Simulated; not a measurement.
# Au(100) / 2 × (2 Ag(100), 2 Au(100)) / Au(100): do interface resistances add?, part 2 of 2

Aim: resistance against the number of bilayers, first Au(100) / 2 × (2 Ag(100), 2 Au(100)) / Au(100).

unnamed code; plane-wave DFT, PBE, PAW files; ballistic transport by layer matching (Landauer), zero bias; PAW set soft_1 (the session's first sound run).

So far. Step 4 (With 4 films, bilayers 4): The conductance of the junction is 7.4e14 S/m², 2.3 % under the 7.5e14 S/m² of the last finished run, within the error estimates, leads' steps apart, of 5.6 and 5.8 %.

### 5. With 5 films, bilayers 5

The stack now holds 5 films; the k-mesh follows the cell, and the energies span -0.27 to 0.27 eV.

System of this step: Au(100) / 5 × (2 Ag(100), 2 Au(100)) / Au(100). The cell holds 26 atoms: 16 Au and 10 Ag. Cell: a = 2.884 Å, b = 2.884 Å, c = 53.137 Å, α = 90.0°, β = 90.0°, γ = 90.0°. It derives from Au and Ag. Regions: lead, 8 atoms (8 Au); films, 18 atoms (10 Ag and 8 Au). The structure is stacked along c, and the current runs across the ab planes.

Contents of input.yaml:

```yaml
crystal:
  lattice:
    - [2.8837582304, 0.0, 0.0]
    - [0.0, 2.8837582304, 0.0]
    - [0.0, 0.0, 53.1367326129]
  atoms:
    - { symbol: Au, position: [0.0, 0.0, 0.0191875272] }
    - { symbol: Au, position: [0.5, 0.5, 0.0575625815] }
    - { symbol: Au, position: [0.0, 0.0, 0.0959376358] }
    - { symbol: Au, position: [0.5, 0.5, 0.1343126901] }
    - { symbol: Ag, position: [0.0, 0.0, 0.1728001738] }
    - { symbol: Ag, position: [0.5, 0.5, 0.2114000869] }
    - { symbol: Au, position: [0.0, 0.0, 0.2498875706] }
    - { symbol: Au, position: [0.5, 0.5, 0.2882626249] }
[... 14 atom lines left out ...]
    - { symbol: Au, position: [0.0, 0.0, 0.8656873099] }
    - { symbol: Au, position: [0.5, 0.5, 0.9040623642] }
    - { symbol: Au, position: [0.0, 0.0, 0.9424374185] }
    - { symbol: Au, position: [0.5, 0.5, 0.9808124728] }
kpoints:
  mp_grid: { grid: [13, 13, 1] }
hamiltonian:
  xc: pbe
  pseudopotentials: { kind: paw, paw: { folder: soft_1 } }
scf:
  occupations: { method: fermi_dirac, width: 0.1 }
output:
  transmission:
    leads: [[0, 1]]
    kmesh: [26, 26]
    e_range: [-0.27, 0.27]
    de: 0.036
  write_potential: true
  write_density: true
  volumetric_format: npy
```

The run is started by

```sh
$ dft run input.yaml --threads 4 --pin off --max-ram 8192MiB --backend cpu --events-out ev --progress --plain --runs-dir out
```

It took 2.3 min on 4 threads of Intel Xeon Platinum 8488C (Sapphire Rapids), shared host; peak memory 4 GiB; 8.7 min of CPU time.

This step gave:

```yaml
free_energy: -286325.7661 eV
energy_at_zero_smearing: -286325.6621 eV
fermi_energy: 19.41 eV
step_of_the_lead_s_potential: 1.7 meV
ballistic_conductance_of_the_lead: 8.83e14 S/m²
lead_conductance_per_cell: 0.9473 G₀
conductance_of_the_junction: 7.32e14 S/m²
junction_conductance_per_cell: 0.7860 G₀
estimated_errors_of_the_junction_s_conductance: 0.2, 0, 6.3, 0.4, 0.4 % (energy step, band edges, k-mesh, leads' steps, distance from neutral)
area_resistance_that_the_stack_adds_contact_term_taken_off_spin_by_spin: 0.2325 fΩ m²
```

Per spin. Table of transmission, zone mean by energy, zero at the Fermi level:

```csv
energy (eV),"transmission, zone mean"
-0.270,0.740
-0.234,0.742
-0.198,0.744
-0.162,0.760
-0.126,0.768
-0.090,0.770
-0.054,0.781
-0.018,0.787
0.018,0.792
0.054,0.784
0.090,0.787
0.126,0.790
0.162,0.785
0.198,0.786
0.234,0.787
0.270,0.814
```

The conductance of the junction is 7.3e14 S/m², 0.63 % under the 7.4e14 S/m² of the last finished run, within the error estimates, leads' steps apart, of 5.8 and 6.3 %.

### 6. All levels side by side

Times are for 4 threads of Intel Xeon Platinum 8488C (Sapphire Rapids), shared host. The runs compared:

```csv
no.,bilayers,"area resistance that the stack adds (contact term taken off, spin by spin) (fΩ m²)",conductance of the junction (S/m²),time,memory (GiB)
1,2,0.1535,7.77e14,2.1 min,1.5
2,3,0.1936,7.54e14,74 s,2.2
3,4,0.2230,7.37e14,1.7 min,3.0
4,5,0.2325,7.32e14,2.3 min,4.0
```

### 7. With 3 films

A repeat with a changed input, to see how far the result depends on it.

This step: plane-wave DFT, PBE, PAW files; ballistic transport by layer matching (Landauer), zero bias; changed: basis.xc_grid = 2, hamiltonian.pseudopotentials = {"kind": "nc", "accuracy": "standard"}.

System of this step: Au(100) / 3 × (2 Ag(100), 2 Au(100)) / Au(100). The cell holds 18 atoms: 12 Au and 6 Ag. Cell: a = 2.884 Å, b = 2.884 Å, c = 36.776 Å, α = 90.0°, β = 90.0°, γ = 90.0°. It derives from Au and Ag. Regions: lead, 8 atoms (8 Au); films, 10 atoms (6 Ag and 4 Au). The structure is stacked along c, and the current runs across the ab planes.

Contents of input.yaml:

```yaml
crystal:
  lattice:
    - [2.8837582304, 0.0, 0.0]
    - [0.0, 2.8837582304, 0.0]
    - [0.0, 0.0, 36.7759395677]
  atoms:
    - { symbol: Au, position: [0.0, 0.0, 0.0277236289] }
    - { symbol: Au, position: [0.5, 0.5, 0.0831708866] }
    - { symbol: Au, position: [0.0, 0.0, 0.1386181444] }
    - { symbol: Au, position: [0.5, 0.5, 0.1940654021] }
    - { symbol: Ag, position: [0.0, 0.0, 0.2496751066] }
    - { symbol: Ag, position: [0.5, 0.5, 0.3054472577] }
    - { symbol: Au, position: [0.0, 0.0, 0.3610569622] }
    - { symbol: Au, position: [0.5, 0.5, 0.4165042199] }
    - { symbol: Ag, position: [0.0, 0.0, 0.4721139244] }
    - { symbol: Ag, position: [0.5, 0.5, 0.5278860756] }
    - { symbol: Au, position: [0.0, 0.0, 0.5834957801] }
    - { symbol: Au, position: [0.5, 0.5, 0.6389430378] }
    - { symbol: Ag, position: [0.0, 0.0, 0.6945527423] }
    - { symbol: Ag, position: [0.5, 0.5, 0.7503248934] }
    - { symbol: Au, position: [0.0, 0.0, 0.8059345979] }
    - { symbol: Au, position: [0.5, 0.5, 0.8613818556] }
    - { symbol: Au, position: [0.0, 0.0, 0.9168291134] }
    - { symbol: Au, position: [0.5, 0.5, 0.9722763711] }
kpoints:
  mp_grid: { grid: [13, 13, 1] }
hamiltonian:
  xc: pbe
  pseudopotentials: { kind: nc, accuracy: standard }
scf:
  occupations: { method: fermi_dirac, width: 0.1 }
output:
  transmission:
    leads: [[0, 1]]
    kmesh: [26, 26]
    e_range: [-0.27, 0.27]
    de: 0.036
  write_potential: true
  write_density: true
  volumetric_format: npy
basis:
  xc_grid: 2
```

Wall time 12 min (4 threads); peak memory 6.6 GiB; 45 min of CPU time.

Numbers from this step:

```
free energy                                                                : -73702.4121 eV
energy at zero smearing                                                    : -73702.3480 eV
Fermi energy                                                               : 19.73 eV
step of the lead's potential                                               : 2.4 meV
estimated errors of the lead's conductance                                 : 0, 5, 0.5 % (band edges, k-mesh, distance from neutral)
lead conductance per cell                                                  : 0.9482 G₀
conductance of the junction                                                : 7.54e14 S/m²
junction conductance per cell                                              : 0.8095 G₀
estimated errors of the junction's conductance                             : 0, 0, 5.6, 0.3, 0.8 % (energy step, band edges, k-mesh, leads' steps, distance from neutral)
area resistance that the stack adds (contact term taken off, spin by spin) : 0.1938 fΩ m²
```

Per spin. Table of transmission, zone mean by energy, zero at the Fermi level:

```csv
energy (eV),"transmission, zone mean"
-0.270,0.769
-0.234,0.770
-0.198,0.773
-0.162,0.778
-0.126,0.782
-0.090,0.786
-0.054,0.799
-0.018,0.809
0.018,0.813
0.054,0.817
0.090,0.822
0.126,0.828
0.162,0.830
0.198,0.828
0.234,0.825
0.270,0.824
```

The conductance of the junction is unchanged within 0.05 %.

### 8. What came out

```json
{"area resistance, 2 films": "0.153 fΩ m²", "area resistance, 3 films": "0.194 fΩ m²", "area resistance, 4 films": "0.223 fΩ m²", "area resistance, 5 films": "0.232 fΩ m²"}
```

The stack adds 0.15 fΩ m² with 2 films and 0.23 fΩ m² with 5. From 3 to 5 films it grows by 20 %, though no single step exceeds the two runs' error estimates together. The last film adds 0.0095 fΩ m², against 0.077 per film at the start: coherent reflections don't add like series resistors. Atoms sit on ideal sites and aren't relaxed. Spin-orbit coupling is left out, which matters for Au.

[Logs are printed without paths, hosts, clocks, repeated set-up lines and the standing remarks that a program may print on its own settings, such as how far it seeks lower states.]

[Hosts, paths, dates, database ids (printed as entryN), source tags and the programs' standing remarks are cut or masked in the printed files.]
